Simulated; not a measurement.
# RbMnF3 (cubic perovskite) (Pm-3m): how robust is the cRPA U?, part 2 of 2

What does U in RbMnF3 (cubic perovskite) (Pm-3m) depend on besides the window?

Constrained RPA on LDA, plane waves, PAW.

So far. Step 4 (Changed: 2×2×2 mesh): On the Mn d shell, screening brings the on-site interaction from 20.8 eV down to U = 7.26 eV.

**6. Changed: accuracy high**

Contents of input.yaml:

```yaml
crystal:
  lattice:
    - [0.0, -3.92807986, 0.0]
    - [0.0, 0.0, 3.92807986]
    - [-3.92807986, 0.0, 0.0]
  atoms:
    - { symbol: Rb, position: [0.0, 0.0, 0.0] }
    - { symbol: Mn, position: [0.5, 0.5, 0.5] }
    - { symbol: F, position: [0.5, 0.5, 0.0] }
    - { symbol: F, position: [0.5, 0.0, 0.5] }
    - { symbol: F, position: [0.0, 0.5, 0.5] }
kpoints:
  mp_grid: { grid: [6, 6, 6] }
hamiltonian:
  xc: lda
scf:
  occupations: { method: gaussian, width: 0.08 }
  n_extra_bands: 19
  max_iter: 150
  lower_state_search: "off"
output:
  crpa:
    kmesh: [4, 4, 4]
    target_bands: [v3, c2]
    projections: [{ species: Mn, l: d, shell: 3 }]
    accuracy: high
```

Run with:

```sh
dft run input.yaml --threads 4 --pin off --max-ram 9216MiB --backend cpu --events-out ev --progress --plain --runs-dir out
```

Numbers of over 12 decimals in the logs are rounded to 6 here.

Log:

```text
[...]
Crystal: 5 atoms, lattice volume = 60.610 Å³
Basis set: ecut = 420 eV, 1213 PW (Γ)
Bands: 42, of which v1, the nominal top of the filled ones, is band 23 counted from 1 (22 counted from 0)
Symmetry: 48 space group operations
[...]
k-points: 20 of 216
[...]
χ-basis size per q: N_G = 203..228
[...]
screened: U = 6.8493 eV, U' = 5.7230 eV, J = 0.5713 eV
      screened d-shell averages: U_bar = F0 = 5.9482 eV, J_bar = 0.7966 eV
      screened, to within: U = 8.7e-4 eV, U' = 8.7e-4 eV, J = 8.1e-5 eV
      screened d-shell averages, to within: U_bar = 7.4e-4 eV, J_bar = 1.2e-4 eV
      bare: V = 20.5232 eV, V' = 19.0969 eV, J = 0.6947 eV
      bare d-shell averages: V_bar = F0 = 19.3822 eV, J_bar = 0.9800 eV
[...]
[key lines of the parts left out:]
SCF converged after 7 iterations
Free energy (F): -9395.222991 eV
Fermi energy:    10.622868 eV
```

Elapsed: 1.7 min, on 4 threads of Arm Neoverse V2, shared host; peak memory 0.66 GiB; 6.4 min of CPU time.

Numbers from this step:

```yaml
u: 6.849 eV
u_prime_inter_orbital: 5.723 eV
j: 0.5713 eV
bare_v: 20.52 eV
bare_j: 0.6947 eV
stated_bound_on_u: 8.61e-4 eV
u_over_bare_v: 0.3337
electrons_in_the_window: 5.000
head_of_the_constrained_inverse_dielectric_matrix: 0.3624
least_eigenvalue_of_the_projection_s_overlap: 0.7405
target_functions: 5
bands_in_the_sums: 50
width_of_the_target_bands: 3.223 eV
weight_of_the_projected_orbitals_in_the_window: 0.8866
```

On the Mn d shell, screening brings the on-site interaction from 20.5 eV down to U = 6.85 eV.

**7. Changed: potentials**

This step: constrained RPA on LDA, plane waves, norm-conserving pseudopotentials.

input.yaml: that of step 6 with these lines changed.

```diff
@@ -15,2 +15,3 @@
   xc: lda
+  pseudopotentials: { kind: nc }
 scf:
@@ -25,2 +26 @@
     projections: [{ species: Mn, l: d, shell: 3 }]
-    accuracy: high
```

Log:

```text
[...]
Crystal: 5 atoms, lattice volume = 60.610 Å³
Basis set: ecut = 1306.14654 eV, 6451 PW (Γ)
Bands: 42, of which v1, the nominal top of the filled ones, is band 23 counted from 1 (22 counted from 0)
Symmetry: 48 space group operations
[...]
k-points: 20 of 216
[...]
χ-basis size per q: N_G = 203..228
[...]
screened: U = 6.9264 eV, U' = 5.8012 eV, J = 0.5683 eV
      screened d-shell averages: U_bar = F0 = 6.0263 eV, J_bar = 0.7934 eV
      screened, to within: U = 1.8e-2 eV, U' = 1.8e-2 eV, J = 9.4e-4 eV
      screened d-shell averages, to within: U_bar = 1.7e-2 eV, J_bar = 1.4e-3 eV
      bare: V = 20.5437 eV, V' = 19.1167 eV, J = 0.6942 eV
      bare d-shell averages: V_bar = F0 = 19.4021 eV, J_bar = 0.9796 eV
[...]
[key lines of the parts left out:]
SCF converged after 13 iterations
Free energy (F): -5707.940457 eV
Fermi energy:    10.719928 eV
```

Run time: 3.6 min. Hardware: 4 threads; peak memory 1.3 GiB.

This step gave:

```yaml
u: 6.926 eV
u_prime_inter_orbital: 5.801 eV
j: 0.5683 eV
bare_v: 20.54 eV
bare_j: 0.6942 eV
stated_bound_on_u: 0.01755 eV
u_over_bare_v: 0.3372
electrons_in_the_window: 5.000
head_of_the_constrained_inverse_dielectric_matrix: 0.3671
least_eigenvalue_of_the_projection_s_overlap: 0.7664
target_functions: 5
bands_in_the_sums: 50
width_of_the_target_bands: 3.119 eV
weight_of_the_projected_orbitals_in_the_window: 0.8962
```

On the Mn d shell, screening brings the on-site interaction from 20.5 eV down to U = 6.93 eV.

**8. Changed: volume -3 %**

This step: constrained RPA on LDA, plane waves, PAW.

The cell differs from the one that the last finished run ended in (a 3.928 → 3.888 Å, b 3.928 → 3.888 Å, c 3.928 → 3.888 Å).

input.yaml: that of step 7 with these lines changed.

```diff
@@ -2,5 +2,5 @@
   lattice:
-    - [0.0, -3.92807986, 0.0]
-    - [0.0, 0.0, 3.92807986]
-    - [-3.92807986, 0.0, 0.0]
+    - [0.0, -3.8883995727, 0.0]
+    - [0.0, 0.0, 3.8883995727]
+    - [-3.8883995727, 0.0, 0.0]
   atoms:
@@ -15,3 +15,2 @@
   xc: lda
-  pseudopotentials: { kind: nc }
 scf:
@@ -26 +25,6 @@
     projections: [{ species: Mn, l: d, shell: 3 }]
+  local_orbitals:
+    kmesh: [8, 8, 8]
+    orbitals: [{ species: Mn, l: d, shell: 3 }]
+    window: { bands: [v3, c2] }
+    seedname: lo
```

Log:

```text
[...]
Crystal: 5 atoms, lattice volume = 58.791 Å³
Basis set: ecut = 420 eV, 1189 PW (Γ)
Bands: 42, of which v1, the nominal top of the filled ones, is band 23 counted from 1 (22 counted from 0)
Symmetry: 48 space group operations
[...]
k-points: 20 of 216
[...]
χ-basis size per q: N_G = 203..228
[...]
screened: U = 6.8150 eV, U' = 5.6909 eV, J = 0.5700 eV
      screened d-shell averages: U_bar = F0 = 5.9157 eV, J_bar = 0.7948 eV
      screened, to within: U = 1.7e-2 eV, U' = 1.7e-2 eV, J = 1.1e-3 eV
      screened d-shell averages, to within: U_bar = 1.6e-2 eV, J_bar = 1.6e-3 eV
      bare: V = 20.5057 eV, V' = 19.0798 eV, J = 0.6934 eV
      bare d-shell averages: V_bar = F0 = 19.3650 eV, J_bar = 0.9786 eV
[...]
[key lines of the parts left out:]
SCF converged after 7 iterations
Free energy (F): -9395.202023 eV
Fermi energy:    11.151886 eV
```

Elapsed: 61 s, on 4 threads; peak memory 0.56 GiB; 3.9 min of CPU time.

This step gave:

- U: 6.815 eV
- U prime (inter-orbital): 5.691 eV
- J: 0.5700 eV
- bare V: 20.51 eV
- bare J: 0.6934 eV
- stated bound on U: 0.01696 eV
- U over bare V: 0.3323
- electrons in the window: 5.000
- head of the constrained inverse dielectric matrix: 0.3579
- least eigenvalue of the projection's overlap: 0.7358
- target functions: 5
- bands in the sums: 50
- r.m.s. miss of the model bands: 4.23e-5 eV
- width of the target bands: 3.410 eV
- weight of the projected orbitals in the window: 0.8831

On the Mn d shell, screening brings the on-site interaction from 20.5 eV down to U = 6.82 eV.

**9. Side by side**

Times are wall times on 4 threads of Arm Neoverse V2, shared host, good to a factor of about two.

```
          run  bare V (eV)  U (eV)  J (eV)  bound on U (eV)  width (eV)     time
target window        20.52   6.846   0.571           0.0162        3.22     57 s
   6×6×6 mesh        20.51   6.846   0.571           0.0161        3.22  5.6 min
   2×2×2 mesh        20.78   7.257   0.577           0.0119        3.22    8.8 s
accuracy high        20.52   6.849   0.571           0.0009        3.22  1.7 min
   potentials        20.54   6.926   0.568           0.0175        3.12  3.6 min
  volume -3 %        20.51   6.815   0.570           0.0170        3.41     61 s
```

**10. What came out**

| Item | Value |
| --- | --- |
| target window | U 6.85 eV, J 0.57 eV |
| 6×6×6 mesh | U 6.85 eV, J 0.57 eV |
| 2×2×2 mesh | U 7.26 eV, J 0.58 eV |
| accuracy high | U 6.85 eV, J 0.57 eV |
| potentials | U 6.93 eV, J 0.57 eV |
| volume -3 % | U 6.82 eV, J 0.57 eV |

In words: 6×6×6 mesh moves U by +0.0001 eV (within the solver's bounds, for the mean over orbitals) at 5.9 times the time. 2×2×2 mesh moves U by +0.41 eV at 0.15 times the time. Accuracy high moves U by +0.004 eV (within the solver's bounds, for the mean over orbitals). Potentials moves U by +0.08 eV at 3.8 times the time. Volume -3 % moves U by −0.03 eV (within the solver's bounds, for the mean over orbitals). The printed bound covers the solver alone, not the mesh. The parent state is non-magnetic and the interaction static (zero frequency); U depends on the window and the orbitals, so it belongs to this model alone.

[Paths, hosts, dates, memory and timing lines, banners, echoed tables and standing remarks are left out of the program output.]

[Logs are printed without paths, hosts, clocks, repeated set-up lines and the standing remarks that a program may print on its own settings, such as how far it seeks lower states.]

[Runs of the session that timed out or met a known fault of the program may be left out.]

[Hosts, paths, dates, database ids (printed as entryN), source tags and the programs' standing remarks are cut or masked in the printed files.]
